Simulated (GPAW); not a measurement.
# Work function of Ga2SSe monolayer at several levels, part 2 of 2

Wanted: work functions and dipole of Ga2SSe monolayer, with the cost of each level. Where a layer proves gapped, the work function hangs on where the smearing puts the Fermi level, and the band edges take its place.

GPAW 26.7.0; GPAW, PAW setups; layer in a repeated cell with vacuum, relaxation of atoms and in-plane cell (the session's first sound run).

So far, upper work function (eV): step 3 (plane waves, PBE) 5.13; step 4 (self-consistent run: xc = "vdW-DF2", GPAW, PAW setups, GPAW) 5.58; step 5 (OptPBE vdW: xc = "optPBE-vdW", GPAW, PAW setups, GPAW) 5.36; step 6 (self-consistent run: xc = "RPBE") 5.05.

### 7. Self-consistent run: xc = "revPBE"

The same geometry under revPBE, to see how far the functional moves the levels against the vacuum.

run.py reads:

```python
import json
import numpy as np
from ase import Atoms
from gpaw import GPAW, PW

slab = Atoms(
    ['Se', 'Ga', 'Ga', 'S'],
    positions=[
        [0.00000, 2.15534, 7.00000],
        [0.00000, 0.00000, 8.21950],
        [-0.00000, -0.00000, 10.69592],
        [0.00000, 2.15534, 11.74851]],
    cell=[[3.73316, 0.0, 0.0], [-1.86658, 3.23301, 0.0], [0.0, 0.0, 18.7485]],
    pbc=[True, True, False])

slab.calc = GPAW(mode=PW(400), xc='revPBE', kpts={'size': (9, 9, 1), 'gamma': True},
                 occupations={'name': 'fermi-dirac', 'width': 0.05}, nbands='200%',
                 convergence={'density': 1e-05}, maxiter=200,
                 poissonsolver={'dipolelayer': 'xy'},
                 symmetry={'tolerance': 1e-3}, txt='slab.txt')
result = {}
energy = slab.get_potential_energy()
fermi = slab.calc.get_fermi_level()
v = slab.calc.get_electrostatic_potential().mean((0, 1)) - fermi
n = slab.calc.get_pseudo_density().mean((0, 1))
L = slab.cell[2, 2]
z = np.arange(len(v)) * L / len(v)
low, high = slab.positions[:, 2].min(), slab.positions[:, 2].max()
below, above = np.interp([low - 4.8, high + 4.8], z, v)
slopes = [np.interp(x, z, np.gradient(v, z)) for x in (low - 4.8, high + 4.8)]
eps = np.array([[slab.calc.get_eigenvalues(k, s) for k in range(len(slab.calc.get_ibz_k_points()))]
                for s in range(slab.calc.get_number_of_spins())]) - fermi
top, bottom = eps[eps < 0].max(), eps[eps > 0].min()
dipole = slab.get_dipole_moment()[2]
print(f'energy {energy:.4f} eV, Fermi level {fermi:.4f} eV, dipole {dipole:.5f} e A')
print(f'potential 4.8 A off the faces, from the Fermi level: lower {below:.4f} eV, upper {above:.4f} eV')
print(f'slope of the potential there: lower {slopes[0]:.5f}, upper {slopes[1]:.5f} eV/A')
print(f'nearest levels on the mesh: {top:.4f} and {bottom:.4f} eV')
print('magnetic moment', round(slab.get_magnetic_moment(), 3))
result.update(energy=energy, fermi=fermi, dipole=dipole, below=below, above=above, slopes=slopes, edges=[top, bottom],
              z=z.tolist(), v=v.tolist(), n=n.tolist(), positions=slab.positions.tolist(),
              forces=slab.get_forces(apply_constraint=False).tolist(), moments=slab.get_magnetic_moments().tolist())
json.dump(result, open('result.json', 'w'))
```

Started as:

```sh
$ OMP_NUM_THREADS=1 OPENBLAS_NUM_THREADS=1 python run.py
```

Run time: 22 s. Hardware: 1 thread of Arm Neoverse V1, shared host; peak memory 0.19 GiB.

Numbers from this step:

* dipole along the normal: -0.01911 e·Å
* levels nearest the Fermi level on the mesh: -1.071, 1.024 eV from the Fermi level
* upper work function: 5.040 eV
* lower work function: 4.757 eV
* upper ionisation energy: 6.111 eV

Table of electrostatic potential energy of an electron (without an applied field's), less the Fermi level, planar mean by z:

```
z (Å)  electrostatic potential energy of an electron (without an applied field's), less the Fermi level, planar mean (eV)
  0.0                                                                                                                4.90
  0.5                                                                                                                4.76
  1.0                                                                                                                4.76
  1.5                                                                                                                4.76
  2.0                                                                                                                4.76
  2.5                                                                                                                4.76
  3.0                                                                                                                4.76
  3.5                                                                                                                4.76
  4.0                                                                                                                4.75
  4.5                                                                                                                4.73
  5.0                                                                                                                4.64
  5.5                                                                                                                4.25
  6.0                                                                                                                2.51
  6.5                                                                                                               -4.47
  7.0                                                                                                               -16.2
  7.5                                                                                                               -8.56
  8.0                                                                                                               -9.23
  8.5                                                                                                               -7.13
  9.0                                                                                                              -0.212
  9.5                                                                                                                1.74
 10.0                                                                                                               -1.08
 10.5                                                                                                               -8.49
 11.0                                                                                                               -9.33
 11.5                                                                                                               -12.1
 12.0                                                                                                               -9.38
 12.5                                                                                                                1.26
 13.0                                                                                                                4.22
 13.5                                                                                                                4.86
 14.0                                                                                                                5.00
 14.5                                                                                                                5.03
 15.0                                                                                                                5.04
 15.5                                                                                                                5.04
 16.0                                                                                                                5.04
 16.5                                                                                                                5.04
 17.0                                                                                                                5.04
 17.5                                                                                                                5.04
 18.0                                                                                                                5.04
 18.5                                                                                                                4.99
```

The highest filled level lies 1.07 eV under the Fermi level, so the ionisation energy from the upper face is 5.040 + 1.07 = 6.111 eV, against 6.196 eV in the base run.

### 8. Self-consistent run: xc = "LDA"

The same geometry under LDA, to see how far the functional moves the levels against the vacuum.

Changes to run.py since step 7:

```diff
@@ -15,3 +15,3 @@
 
-slab.calc = GPAW(mode=PW(400), xc='revPBE', kpts={'size': (9, 9, 1), 'gamma': True},
+slab.calc = GPAW(mode=PW(400), xc='LDA', kpts={'size': (9, 9, 1), 'gamma': True},
                  occupations={'name': 'fermi-dirac', 'width': 0.05}, nbands='200%',
```

Run time: 22 s. Hardware: 1 thread; peak memory 0.18 GiB.

This step gave:

```yaml
dipole_along_the_normal: -0.01708 e·Å
levels_nearest_the_fermi_level_on_the_mesh: -0.9819, 0.8606 eV from the Fermi level
upper_work_function: 5.409 eV
lower_work_function: 5.156 eV
upper_ionisation_energy: 6.390 eV
```

The highest filled level lies 0.982 eV under the Fermi level, so the ionisation energy from the upper face is 5.409 + 0.982 = 6.390 eV, against 6.196 eV in the base run.

### 9. Real-space grid: mode = "fd"

A real-space grid is a second complete basis, so it checks the plane-wave result.

Changes to run.py since step 8:

```diff
@@ -3,3 +3,3 @@
 from ase import Atoms
-from gpaw import GPAW, PW
+from gpaw import GPAW
 
@@ -15,3 +15,3 @@
 
-slab.calc = GPAW(mode=PW(400), xc='LDA', kpts={'size': (9, 9, 1), 'gamma': True},
+slab.calc = GPAW(mode='fd', h=0.18, xc='PBE', kpts={'size': (9, 9, 1), 'gamma': True},
                  occupations={'name': 'fermi-dirac', 'width': 0.05}, nbands='200%',
```

The job ended after 46 s (1 thread; peak memory 0.32 GiB).

This step gave:

- dipole along the normal: -0.01867 e·Å
- levels nearest the Fermi level on the mesh: -1.047, 0.9721 eV from the Fermi level
- upper work function: 5.148 eV
- lower work function: 4.868 eV
- upper ionisation energy: 6.195 eV

The highest filled level lies 1.05 eV under the Fermi level, so the ionisation energy from the upper face is 5.148 + 1.05 = 6.195 eV, against 6.196 eV in the base run.

### 10. Atomic orbitals: mode = "lcao"

Atom-centred orbitals end a few angstrom from the surface, which tests how much the density's tail matters.

Changes to run.py since step 9:

```diff
@@ -15,4 +15,4 @@
 
-slab.calc = GPAW(mode='fd', h=0.18, xc='PBE', kpts={'size': (9, 9, 1), 'gamma': True},
-                 occupations={'name': 'fermi-dirac', 'width': 0.05}, nbands='200%',
+slab.calc = GPAW(mode='lcao', basis='dzp', h=0.18, xc='PBE', kpts={'size': (9, 9, 1), 'gamma': True},
+                 occupations={'name': 'fermi-dirac', 'width': 0.05}, nbands='120%',
                  convergence={'density': 1e-05}, maxiter=200,
```

The job ended after 43 s (1 thread; peak memory 0.24 GiB).

Numbers from this step:

* dipole along the normal: -0.02589 e·Å
* levels nearest the Fermi level on the mesh: -1.059, 0.9423 eV from the Fermi level
* upper work function: 4.981 eV
* lower work function: 4.593 eV
* upper ionisation energy: 6.040 eV

The highest filled level lies 1.06 eV under the Fermi level, so the ionisation energy from the upper face is 4.981 + 1.06 = 6.040 eV, against 6.196 eV in the base run.

### 11. All levels side by side

Times are for 1 thread of Arm Neoverse V1, shared host. The series side by side:

```
no.         run  upper ionisation energy (eV)  time  memory (GiB)
  1          pw                         6.196  22 s          0.19
  2     vdW DF2                         6.601  32 s          0.34
  3  optPBE vdW                         6.432  31 s          0.34
  4        RPBE                         6.123  23 s          0.19
  5      revPBE                         6.111  22 s          0.19
  6         LDA                         6.390  22 s          0.18
  7          fd                         6.195  46 s          0.32
  8        lcao                         6.040  43 s          0.24
```

### 12. Side by side

Results and costs are gathered.

This step: comparison of work functions, dipole and cost (GPAW 26.7.0).

Ladder, by row:

```
      step  code  work function, upper (eV)  work function, lower (eV)  dipole (e Å)  wall time (s)  peak memory (GiB)  threads
        pw  GPAW                      5.128                      4.847      -0.01889          21.61               0.19        1
   vdW-DF2  GPAW                      5.575                      5.255      -0.02153          32.15               0.34        1
optPBE-vdW  GPAW                      5.361                      5.074       -0.0193          31.12               0.34        1
      RPBE  GPAW                      5.048                      4.762       -0.0193          22.88               0.19        1
    revPBE  GPAW                       5.04                      4.757      -0.01911          21.95               0.19        1
       LDA  GPAW                      5.409                      5.156      -0.01708          21.56               0.18        1
        fd  GPAW                      5.148                      4.868      -0.01867          45.89               0.32        1
      lcao  GPAW                      4.981                      4.593      -0.02589           42.9               0.24        1
```

### 13. A changed run

One more run, with changed settings.

This step: GPAW, PAW setups; slab in vacuum (GPAW 26.7.0).

Changes to run.py since step 10:

```diff
@@ -3,3 +3,3 @@
 from ase import Atoms
-from gpaw import GPAW
+from gpaw import GPAW, PW
 
@@ -15,5 +15,5 @@
 
-slab.calc = GPAW(mode='lcao', basis='dzp', h=0.18, xc='PBE', kpts={'size': (9, 9, 1), 'gamma': True},
-                 occupations={'name': 'fermi-dirac', 'width': 0.05}, nbands='120%',
-                 convergence={'density': 1e-05}, maxiter=200,
+slab.calc = GPAW(mode=PW(400), xc='PBE', kpts={'size': (9, 9, 1), 'gamma': True},
+                 occupations={'name': 'fermi-dirac', 'width': 0.05}, nbands='200%',
+                 convergence={'density': 1e-05}, maxiter=75,
                  poissonsolver={'dipolelayer': 'xy'},
@@ -28,4 +28,4 @@
 low, high = slab.positions[:, 2].min(), slab.positions[:, 2].max()
-below, above = np.interp([low - 4.8, high + 4.8], z, v)
-slopes = [np.interp(x, z, np.gradient(v, z)) for x in (low - 4.8, high + 4.8)]
+below, above = np.interp([low - 1.0, high + 1.0], z, v)
+slopes = [np.interp(x, z, np.gradient(v, z)) for x in (low - 1.0, high + 1.0)]
 eps = np.array([[slab.calc.get_eigenvalues(k, s) for k in range(len(slab.calc.get_ibz_k_points()))]
@@ -35,3 +35,3 @@
 print(f'energy {energy:.4f} eV, Fermi level {fermi:.4f} eV, dipole {dipole:.5f} e A')
-print(f'potential 4.8 A off the faces, from the Fermi level: lower {below:.4f} eV, upper {above:.4f} eV')
+print(f'potential 1.0 A off the faces, from the Fermi level: lower {below:.4f} eV, upper {above:.4f} eV')
 print(f'slope of the potential there: lower {slopes[0]:.5f}, upper {slopes[1]:.5f} eV/A')
```

The job ended after 22 s (1 thread; peak memory 0.19 GiB).

The run finished. A setting was moved off its sound value on purpose, so it serves as a test and not as the result.

The fault put into the input: the potential probed 1 A off the face (probe = 1.0).

### 14. Outcome

```
work function, upper and lower face (Fermi level placed in the gap by the smearing) : 5.128 and 4.847 eV
ionisation energy from the upper face (highest filled level on the mesh)            : 6.20 eV
electron affinity from the upper face (lowest empty Kohn-Sham level on the mesh)    : 4.18 eV
dipole along the normal                                                             : -0.0189 e Å
```

What this shows: With plane waves and PBE the ionisation energy from the upper face is 6.20 eV and the Kohn-Sham electron affinity 4.18 eV. The two faces differ by 0.28 eV, the step that the slab's dipole makes (e p/(ε0 A) gives 0.28 eV), so the dipole layer is needed. The levels nearest the Fermi level on the mesh lie 2.02 eV apart, so the slab is gapped there: the smearing puts the Fermi level inside the gap, and from either face the ionisation energy is the work function plus 1.1 eV. Both are Kohn-Sham levels on the mesh, and semilocal gaps are too small, so the affinity tends to come out too large and the ionisation energy too small. Work functions of a gapped slab move with the place of the Fermi level in the gap; over the runs without a planted fault the highest filled level on the mesh lies 6.04 (lcao) to 6.60 eV (vdW-DF2) under the upper vacuum level. The relaxation of atoms and cell ran in a fully periodic cell without the dipole layer, so the atoms of this polar layer felt a small spurious field. The layer's cell and atoms come from the relaxation; spin-orbit coupling and temperature are left out.

[Logs are printed without paths, hosts, clocks, repeated set-up lines and the standing remarks that a program may print on its own settings, such as how far it seeks lower states.]

[Hosts, paths, dates, database ids (printed as entryN), source tags and the programs' standing remarks are cut or masked in the printed files.]
